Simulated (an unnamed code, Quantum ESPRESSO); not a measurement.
# Complex bands of SrZrO3, cubic perovskite type, lattice constant set to 4.096 Å, part 2 of 4

Wanted: the complex band structure of SrZrO3, cubic perovskite type, lattice constant set to 4.096 Å, as for a tunnel barrier.

Quantum ESPRESSO 7.5; plane-wave DFT, LDA, GBRV ultrasoft pseudopotentials; cross-check by the unnamed code with PAW datasets.

So far. Step 2 (Ground state): The run needed 10 iterations to bring the estimated error under 1e-09 Ry.

The structure was built from a prototype and need not be the compound's stable phase.

## (3) Complex bands with pwcond.x

Level of this step: complex band structure by pwcond; plane-wave DFT, LDA, GBRV ultrasoft pseudopotentials (Quantum ESPRESSO).

ikind = 0 solves one period of the crystal for all kz, real and complex, at each energy and k across. ewind and epsproj trim the two-dimensional plane-wave basis; nz1 sets the subslabs.

cbs.in

```
&inputcond
  outdir = './out'
  prefixl = 'scf'
  band_file = 'cbs'
  ikind = 0
  ewind = 4.0
  epsproj = 1e-05
  nz1 = 7
  energy0 = 4.48
  denergy = -0.16
/
4
  0.00000000 0.00000000 1.00000000
  0.50000000 0.00000000 1.00000000
  0.50000000 0.50000000 1.00000000
  0.25000000 0.00000000 1.00000000
41
```

Run with:

```console
OMP_NUM_THREADS=1 mpirun -n 2 pwcond.x -in cbs.in > cbs.out
```

What it wrote:

```text
[banner, memory and clock lines left out]
Program PWCOND v.7.5 starts

          URL

     ./out/scf.save/

     IMPORTANT: XC functional enforced from input :
     Exchange-correlation= PZ
                           (   1   1   0   0   0   0   0)
     Any further DFT definition will be discarded
     Please, verify this is what you really want

     Check: negative core charge=   -0.000003

     negative rho (up, down):  1.318E-01 0.000E+00
     Reading collected, re-writing distributed wavefunctions

===== INPUT FILE containing the left lead =====

     GEOMETRY:

     lattice parameter (alat)  =       7.7403  a.u.
     the volume                =     463.7420 (a.u.)^3
     the cross section         =      59.9125 (a.u.)^2
     l of the unit cell        =       1.0000 (alat)
     number of atoms/cell      =            5
     number of atomic types    =            3

     crystal axes: (cart. coord. in units of alat)
               a(1) = (  1.0000  0.0000  0.0000 )
               a(2) = (  0.0000  1.0000  0.0000 )
               a(3) = (  0.0000  0.0000  1.0000 )

   Cartesian axes

     site n.     atom                  positions (alat units)
          1        Sr     tau(  1)=(  0.0000  0.0000  1.0000  )
          2        O      tau(  2)=(  0.5000  0.5000  1.0000  )
          3        Zr     tau(  3)=(  0.5000  0.5000  0.5000  )
          4        O      tau(  4)=(  0.5000  0.0000  0.5000  )
          5        O      tau(  5)=(  0.0000  0.5000  0.5000  )

     nr1s                      =           32
     nr2s                      =           32
     nr3s                      =           32
     nr1sx                     =           32
     nr2sx                     =           32
     nr3sx                     =           32
     nr1                       =           36
     nr2                       =           36
     nr3                       =           36
     nr1x                      =           36
     nr2x                      =           36
     nr3x                      =           36

 _______________________________
  Radii of nonlocal spheres:

     type       ibeta     ang. mom.          radius (alat units)
       Sr         1         0                    0.2199
       Sr         2         0                    0.2199
       Sr         3         1                    0.2199
       Sr         4         1                    0.2199
       Sr         5         2                    0.2199
       Sr         6         2                    0.2199
       O          1         0                    0.1619
       O          2         0                    0.1619
       O          3         1                    0.1619
       O          4         1                    0.1619
       O          5         2                    0.1619
       Zr         1         0                    0.2883
       Zr         2         0                    0.2883
       Zr         3         1                    0.2883
       Zr         4         1                    0.2883
       Zr         5         2                    0.2883
       Zr         6         2                    0.2883
----- General information -----

----- Complex band structure calculation -----

     nrx                       =           32
     nry                       =           32
     nz1                       =            7

     energy0               =         4.5E+00
     denergy               =        -1.6E-01
     nenergy               =         41
     ecut2d                =         4.0E+01
     ewind                 =         4.0E+00
     epsproj               =         1.0E-05

     number of k_|| points=    4
                       cryst. coord.
        k(    1) = (   0.0000000   0.0000000), wk =   0.2500000
        k(    2) = (   0.5000000   0.0000000), wk =   0.2500000
        k(    3) = (   0.5000000   0.5000000), wk =   0.2500000
        k(    4) = (   0.2500000   0.0000000), wk =   0.2500000
----- Information about left lead -----

     nocros                   =           31
     noins                    =           44
     norb                     =          106
     norbf                    =          106
     nrz                      =           32

      iorb      type   ibeta   ang. mom.   m       position (alat)
        1        1       1        0        1   taunew(   1)=(  0.0000  0.0000  0.0000)
        2        1       2        0        1   taunew(   2)=(  0.0000  0.0000  0.0000)
        3        1       3        1        1   taunew(   3)=(  0.0000  0.0000  0.0000)
        4        1       3        1        2   taunew(   4)=(  0.0000  0.0000  0.0000)
        5        1       3        1        3   taunew(   5)=(  0.0000  0.0000  0.0000)
        6        1       4        1        1   taunew(   6)=(  0.0000  0.0000  0.0000)
        7        1       4        1        2   taunew(   7)=(  0.0000  0.0000  0.0000)
        8        1       4        1        3   taunew(   8)=(  0.0000  0.0000  0.0000)
        9        1       5        2        1   taunew(   9)=(  0.0000  0.0000  0.0000)
       10        1       5        2        2   taunew(  10)=(  0.0000  0.0000  0.0000)
       11        1       5        2        3   taunew(  11)=(  0.0000  0.0000  0.0000)
       12        1       5        2        4   taunew(  12)=(  0.0000  0.0000  0.0000)
       13        1       5        2        5   taunew(  13)=(  0.0000  0.0000  0.0000)
       14        1       6        2        1   taunew(  14)=(  0.0000  0.0000  0.0000)
       15        1       6        2        2   taunew(  15)=(  0.0000  0.0000  0.0000)
       16        1       6        2        3   taunew(  16)=(  0.0000  0.0000  0.0000)
       17        1       6        2        4   taunew(  17)=(  0.0000  0.0000  0.0000)
       18        1       6        2        5   taunew(  18)=(  0.0000  0.0000  0.0000)
       19        2       1        0        1   taunew(  19)=(  0.5000  0.5000  0.0000)
       20        2       2        0        1   taunew(  20)=(  0.5000  0.5000  0.0000)
       21        2       3        1        1   taunew(  21)=(  0.5000  0.5000  0.0000)
       22        2       3        1        2   taunew(  22)=(  0.5000  0.5000  0.0000)
       23        2       3        1        3   taunew(  23)=(  0.5000  0.5000  0.0000)
       24        2       4        1        1   taunew(  24)=(  0.5000  0.5000  0.0000)
       25        2       4        1        2   taunew(  25)=(  0.5000  0.5000  0.0000)
       26        2       4        1        3   taunew(  26)=(  0.5000  0.5000  0.0000)
       27        2       5        2        1   taunew(  27)=(  0.5000  0.5000  0.0000)
       28        2       5        2        2   taunew(  28)=(  0.5000  0.5000  0.0000)
[...]
35        3       3        1        2   taunew(  35)=(  0.5000  0.5000  0.5000)
       36        3       3        1        3   taunew(  36)=(  0.5000  0.5000  0.5000)
       37        3       4        1        1   taunew(  37)=(  0.5000  0.5000  0.5000)
       38        3       4        1        2   taunew(  38)=(  0.5000  0.5000  0.5000)
       39        3       4        1        3   taunew(  39)=(  0.5000  0.5000  0.5000)
       40        3       5        2        1   taunew(  40)=(  0.5000  0.5000  0.5000)
       41        3       5        2        2   taunew(  41)=(  0.5000  0.5000  0.5000)
       42        3       5        2        3   taunew(  42)=(  0.5000  0.5000  0.5000)
       43        3       5        2        4   taunew(  43)=(  0.5000  0.5000  0.5000)
       44        3       5        2        5   taunew(  44)=(  0.5000  0.5000  0.5000)
       45        3       6        2        1   taunew(  45)=(  0.5000  0.5000  0.5000)
       46        3       6        2        2   taunew(  46)=(  0.5000  0.5000  0.5000)
       47        3       6        2        3   taunew(  47)=(  0.5000  0.5000  0.5000)
       48        3       6        2        4   taunew(  48)=(  0.5000  0.5000  0.5000)
       49        3       6        2        5   taunew(  49)=(  0.5000  0.5000  0.5000)
       50        2       1        0        1   taunew(  50)=(  0.5000  0.0000  0.5000)
       51        2       2        0        1   taunew(  51)=(  0.5000  0.0000  0.5000)
       52        2       3        1        1   taunew(  52)=(  0.5000  0.0000  0.5000)
       53        2       3        1        2   taunew(  53)=(  0.5000  0.0000  0.5000)
       54        2       3        1        3   taunew(  54)=(  0.5000  0.0000  0.5000)
       55        2       4        1        1   taunew(  55)=(  0.5000  0.0000  0.5000)
       56        2       4        1        2   taunew(  56)=(  0.5000  0.0000  0.5000)
       57        2       4        1        3   taunew(  57)=(  0.5000  0.0000  0.5000)
       58        2       5        2        1   taunew(  58)=(  0.5000  0.0000  0.5000)
       59        2       5        2        2   taunew(  59)=(  0.5000  0.0000  0.5000)
       60        2       5        2        3   taunew(  60)=(  0.5000  0.0000  0.5000)
       61        2       5        2        4   taunew(  61)=(  0.5000  0.0000  0.5000)
       62        2       5        2        5   taunew(  62)=(  0.5000  0.0000  0.5000)
       63        2       1        0        1   taunew(  63)=(  0.0000  0.5000  0.5000)
       64        2       2        0        1   taunew(  64)=(  0.0000  0.5000  0.5000)
       65        2       3        1        1   taunew(  65)=(  0.0000  0.5000  0.5000)
       66        2       3        1        2   taunew(  66)=(  0.0000  0.5000  0.5000)
       67        2       3        1        3   taunew(  67)=(  0.0000  0.5000  0.5000)
       68        2       4        1        1   taunew(  68)=(  0.0000  0.5000  0.5000)
       69        2       4        1        2   taunew(  69)=(  0.0000  0.5000  0.5000)
       70        2       4        1        3   taunew(  70)=(  0.0000  0.5000  0.5000)
       71        2       5        2        1   taunew(  71)=(  0.0000  0.5000  0.5000)
       72        2       5        2        2   taunew(  72)=(  0.0000  0.5000  0.5000)
       73        2       5        2        3   taunew(  73)=(  0.0000  0.5000  0.5000)
       74        2       5        2        4   taunew(  74)=(  0.0000  0.5000  0.5000)
       75        2       5        2        5   taunew(  75)=(  0.0000  0.5000  0.5000)
       76        1       1        0        1   taunew(  76)=(  0.0000  0.0000  1.0000)
       77        1       2        0        1   taunew(  77)=(  0.0000  0.0000  1.0000)
       78        1       3        1        1   taunew(  78)=(  0.0000  0.0000  1.0000)
       79        1       3        1        2   taunew(  79)=(  0.0000  0.0000  1.0000)
       80        1       3        1        3   taunew(  80)=(  0.0000  0.0000  1.0000)
       81        1       4        1        1   taunew(  81)=(  0.0000  0.0000  1.0000)
       82        1       4        1        2   taunew(  82)=(  0.0000  0.0000  1.0000)
       83        1       4        1        3   taunew(  83)=(  0.0000  0.0000  1.0000)
       84        1       5        2        1   taunew(  84)=(  0.0000  0.0000  1.0000)
       85        1       5        2        2   taunew(  85)=(  0.0000  0.0000  1.0000)
       86        1       5        2        3   taunew(  86)=(  0.0000  0.0000  1.0000)
       87        1       5        2        4   taunew(  87)=(  0.0000  0.0000  1.0000)
       88        1       5        2        5   taunew(  88)=(  0.0000  0.0000  1.0000)
       89        1       6        2        1   taunew(  89)=(  0.0000  0.0000  1.0000)
       90        1       6        2        2   taunew(  90)=(  0.0000  0.0000  1.0000)
       91        1       6        2        3   taunew(  91)=(  0.0000  0.0000  1.0000)
       92        1       6        2        4   taunew(  92)=(  0.0000  0.0000  1.0000)
       93        1       6        2        5   taunew(  93)=(  0.0000  0.0000  1.0000)
       94        2       1        0        1   taunew(  94)=(  0.5000  0.5000  1.0000)
       95        2       2        0        1   taunew(  95)=(  0.5000  0.5000  1.0000)
       96        2       3        1        1   taunew(  96)=(  0.5000  0.5000  1.0000)
       97        2       3        1        2   taunew(  97)=(  0.5000  0.5000  1.0000)
       98        2       3        1        3   taunew(  98)=(  0.5000  0.5000  1.0000)
       99        2       4        1        1   taunew(  99)=(  0.5000  0.5000  1.0000)
      100        2       4        1        2   taunew( 100)=(  0.5000  0.5000  1.0000)
      101        2       4        1        3   taunew( 101)=(  0.5000  0.5000  1.0000)
      102        2       5        2        1   taunew( 102)=(  0.5000  0.5000  1.0000)
      103        2       5        2        2   taunew( 103)=(  0.5000  0.5000  1.0000)
      104        2       5        2        3   taunew( 104)=(  0.5000  0.5000  1.0000)
      105        2       5        2        4   taunew( 105)=(  0.5000  0.5000  1.0000)
      106        2       5        2        5   taunew( 106)=(  0.5000  0.5000  1.0000)
 ngper, shell number =          185          28
 ngper, n2d =          185         126
---  E-Ef =    4.4800000  k =    0.0000000   0.0000000
---  ie =          1  ik =          1
 Nchannels of the left tip =            2
 Right moving states:
   k1(2pi/a)   k2(2pi/a)   E-Ef (eV)
   0.2329571  -0.0000000   4.4800000
   0.2329571  -0.0000000   4.4800000
 Left moving states:
   k1(2pi/a)   k2(2pi/a)   E-Ef (eV)
  -0.2329571  -0.0000000   4.4800000
  -0.2329571  -0.0000000   4.4800000

---  E-Ef =    4.3200000  k =    0.0000000   0.0000000
---  ie =          2  ik =          1
 Nchannels of the left tip =            2
 Right moving states:
   k1(2pi/a)   k2(2pi/a)   E-Ef (eV)
   0.2128889  -0.0000000   4.3200000
   0.2128889  -0.0000000   4.3200000
 Left moving states:
   k1(2pi/a)   k2(2pi/a)   E-Ef (eV)
  -0.2128889   0.0000000   4.3200000
  -0.2128889   0.0000000   4.3200000
[... further energies and points left out ...]
---  E-Ef =   -1.7600000  k =    0.2500000   0.0000000
---  ie =         40  ik =          4
 Nchannels of the left tip =            2
 Right moving states:
   k1(2pi/a)   k2(2pi/a)   E-Ef (eV)
  -0.0850966   0.0000000  -1.7600000
  -0.1640048   0.0000000  -1.7600000
 Left moving states:
   k1(2pi/a)   k2(2pi/a)   E-Ef (eV)
   0.0850967   0.0000000  -1.7600000
   0.1640048   0.0000000  -1.7600000

---  E-Ef =   -1.9200000  k =    0.2500000   0.0000000
---  ie =         41  ik =          4
 Nchannels of the left tip =            2
 Right moving states:
   k1(2pi/a)   k2(2pi/a)   E-Ef (eV)
  -0.1471143   0.0000000  -1.9200000
  -0.2363243   0.0000000  -1.9200000
 Left moving states:
   k1(2pi/a)   k2(2pi/a)   E-Ef (eV)
   0.1471143   0.0000000  -1.9200000
   0.2363243   0.0000000  -1.9200000

Note: The following floating-point exceptions are signalling: IEEE_UNDERFLOW_FLAG
Note: The following floating-point exceptions are signalling: IEEE_UNDERFLOW_FLAG
```

Read from the output:

* peak of the smallest κ at the zone centre: 0.288 Å⁻¹
* energy of the peak at the zone centre: 2.08 eV
* peak of the smallest κ at (1/2, 0): 0.322 Å⁻¹
* peak of the smallest κ at (1/4, 0): 0.308 Å⁻¹

K across = (0, 0) in the cell's reciprocal vectors; values within 0.0025 1/Å of each other count once, columns are sorted by size at each energy, a dash where no further value was kept. The Im kz of the slowest decaying states by energy, zero at the highest filled level of the SCF mesh:

| energy (eV) | decay 1 (Å⁻¹) | decay 2 (Å⁻¹) | decay 3 (Å⁻¹) |
| --- | --- | --- | --- |
| -1.92 | 0.069 | 0.237 | 0.927 |
| -1.60 | 0.194 | 0.355 | 0.909 |
| -1.28 | 0.3 | 0.538 | 0.89 |
| -0.96 | 0.145 | 0.175 | 0.364 |
| -0.64 | 0.279 | 0.312 | 0.406 |
| -0.32 | 0.38 | 0.431 | 0.436 |
| -0.16 | 0.067 | 0.178 | 0.404 |
| 0.00 | 0.116 | 0.264 | 0.422 |
| 0.16 | 0.148 | 0.296 | 0.438 |
| 0.48 | 0.192 | 0.323 | 0.46 |
| 0.80 | 0.223 | 0.333 | 0.474 |
| 1.12 | 0.246 | 0.334 | 0.482 |
| 1.44 | 0.264 | 0.326 | 0.479 |
| 1.76 | 0.278 | 0.312 | 0.473 |
| 2.08 | 0.288 | 0.463 | 0.474 |
| 2.40 | 0.259 | 0.295 | 0.45 |
| 2.72 | 0.217 | 0.297 | 0.434 |
| 2.88 | 0.189 | 0.297 | 0.425 |
| 3.20 | 0.102 | 0.266 | 0.291 |
| 3.52 | 0.277 | 0.385 | 0.468 |
| 3.84 | 0.121 | 0.25 | 0.348 |
| 4.16 | 0.203 | 0.3 | 0.321 |
| 4.48 | 0.121 | 0.233 | 0.258 |

K across = (0, 0) in the cell's reciprocal vectors. Table of Re kz of states that move upwards by energy, zero at the highest filled level of the SCF mesh:

| energy (eV) | channel 1 (Å⁻¹) | channel 2 (Å⁻¹) | channel 3 (Å⁻¹) | channel 4 (Å⁻¹) |
| --- | --- | --- | --- | --- |
| -1.92 | -0.465 | -0.326 | -0.326 | -0.150 |
| -1.60 | -0.496 | -0.406 | -0.406 | -0.366 |
| -1.28 | -0.295 | -0.262 | -0.224 | -0.224 |
| -0.96 | -0.231 | - | - | - |
| -0.64 | -0.165 | - | - | - |
| -0.32 | -0.430 | -0.430 | -0.0725 | - |
| 0.00 | - | - | - | - |
| 0.32 | - | - | - | - |
| 0.64 | - | - | - | - |
| 0.96 | - | - | - | - |
| 1.28 | - | - | - | - |
| 1.60 | - | - | - | - |
| 1.92 | - | - | - | - |
| 2.24 | - | - | - | - |
| 2.56 | - | - | - | - |
| 2.88 | - | - | - | - |
| 3.20 | - | - | - | - |
| 3.52 | 0.135 | 0.135 | 0.365 | - |
| 3.84 | 0.225 | 0.225 | - | - |
| 4.16 | 0.295 | 0.295 | - | - |
| 4.48 | 0.357 | 0.357 | - | - |

K across = (1/2, 0) in the cell's reciprocal vectors; values within 0.0025 1/Å of each other count once, columns are sorted by size at each energy, a dash where no further value was kept. The Im kz of the slowest decaying states by energy, zero at the highest filled level of the SCF mesh:

| energy (eV) | decay 1 (Å⁻¹) | decay 2 (Å⁻¹) | decay 3 (Å⁻¹) |
| --- | --- | --- | --- |
| -1.92 | 0.006 | 0.038 | 0.093 |
| -1.60 | 0.24 | 0.321 | 0.455 |
| -1.28 | 0.273 | 0.469 | 0.51 |
| -0.96 | 0.422 | 0.578 | 0.688 |
| -0.64 | 0.17 | 0.511 | 0.614 |
| -0.32 | 0.058 | 0.125 | 0.575 |
| -0.16 | 0.115 | 0.244 | 0.602 |
| 0.00 | 0.15 | 0.16 | 0.294 |
| 0.16 | 0.176 | 0.297 | 0.324 |
| 0.48 | 0.216 | 0.356 | 0.551 |
| 0.80 | 0.245 | 0.37 | 0.574 |
| 1.12 | 0.268 | 0.374 | 0.587 |
| 1.44 | 0.286 | 0.371 | 0.593 |
| 1.76 | 0.301 | 0.361 | 0.595 |
| 2.08 | 0.313 | 0.345 | 0.592 |
| 2.40 | 0.322 | 0.586 | 0.682 |
| 2.72 | 0.294 | 0.33 | 0.577 |
| 2.88 | 0.276 | 0.333 | 0.571 |
| 3.20 | 0.23 | 0.337 | 0.556 |
| 3.52 | 0.162 | 0.34 | 0.539 |
| 3.84 | 0.341 | 0.517 | 0.631 |
| 4.16 | 0.341 | 0.491 | 0.614 |
| 4.48 | 0.339 | 0.46 | 0.595 |

K across = (1/2, 1/2) in the cell's reciprocal vectors; values within 0.0025 1/Å of each other count once, columns are sorted by size at each energy, a dash where no further value was kept. Im kz of the slowest decaying states against energy, zero at the highest filled level of the SCF mesh:

```csv
energy (eV),decay 1 (Å⁻¹),decay 2 (Å⁻¹),decay 3 (Å⁻¹)
-1.92,0.153,0.556,0.986
-1.76,0.136,0.572,0.994
-1.44,0.599,1.01,1.15
-1.28,0.611,1.01,1.11
-0.96,0.631,1.01,1.02
-0.80,0.64,0.963,1.01
-0.64,0.649,0.896,1.01
-0.32,0.137,0.663,0.696
-0.16,0.166,0.494,0.669
0.00,0.012,0.189,0.675
0.32,0.225,0.256,0.684
0.48,0.24,0.309,0.688
0.80,0.265,0.387,0.695
0.96,0.276,0.417,0.698
1.12,0.285,0.443,0.7
1.44,0.302,0.486,0.703
1.60,0.309,0.503,0.703
1.76,0.316,0.517,0.704
2.08,0.327,0.54,0.703
2.24,0.332,0.549,0.702
2.56,0.34,0.56,0.699
2.72,0.343,0.563,0.697
2.88,0.347,0.565,0.694
3.20,0.351,0.563,0.687
3.36,0.353,0.56,0.683
3.52,0.354,0.555,0.679
3.84,0.356,0.542,0.669
4.00,0.356,0.533,0.663
4.32,0.356,0.511,0.65
4.48,0.355,0.498,0.642
```

K across = (1/4, 0) in the cell's reciprocal vectors; values within 0.0025 1/Å of each other count once, columns are sorted by size at each energy, a dash where no further value was kept. Table of Im kz of the slowest decaying states by energy, zero at the highest filled level of the SCF mesh:

```
energy (eV)  decay 1 (Å⁻¹)  decay 2 (Å⁻¹)  decay 3 (Å⁻¹)
      -1.92          0.044          0.156          0.471
      -1.76          0.071          0.219          0.331
      -1.44          0.103          0.188          0.244
      -1.28          0.276          0.281          0.551
      -0.96          0.031          0.406          0.455
      -0.80          0.475          0.498          0.506
      -0.64          0.402          0.531           0.54
      -0.32          0.024          0.365          0.579
      -0.16          0.104          0.225          0.404
       0.00          0.142          0.281           0.43
       0.32          0.191          0.329          0.462
       0.48           0.21          0.341          0.473
       0.80           0.24          0.354          0.486
       0.96          0.252          0.356           0.49
       1.12          0.263          0.355          0.492
       1.44          0.281           0.35          0.493
       1.60          0.289          0.344          0.491
       1.76          0.296          0.337          0.489
       2.08          0.308          0.318          0.481
       2.24          0.306          0.313          0.475
       2.56          0.275          0.321           0.46
       2.72          0.255          0.325          0.451
       2.88          0.233          0.327           0.44
       3.20          0.172          0.332          0.416
       3.36          0.126          0.333          0.401
       3.52          0.039          0.334          0.384
       3.84          0.335          0.343          0.546
       4.00          0.318          0.335          0.522
       4.32           0.25          0.333          0.462
       4.48          0.198          0.329          0.442
```

(Continued in part 3 of 4.)

[Logs are printed without paths, hosts, clocks, repeated set-up lines and the standing remarks that a program may print on its own settings, such as how far it seeks lower states.]

[Hosts, paths, dates, database ids (printed as entryN), source tags and the programs' standing remarks are cut or masked in the printed files.]

[Maps of the electrostatic potential energy from the unnamed code leave out the sawtooth potential of an applied field or a dipole correction, so their vacuum need not be flat; planar profiles and work functions include it.]
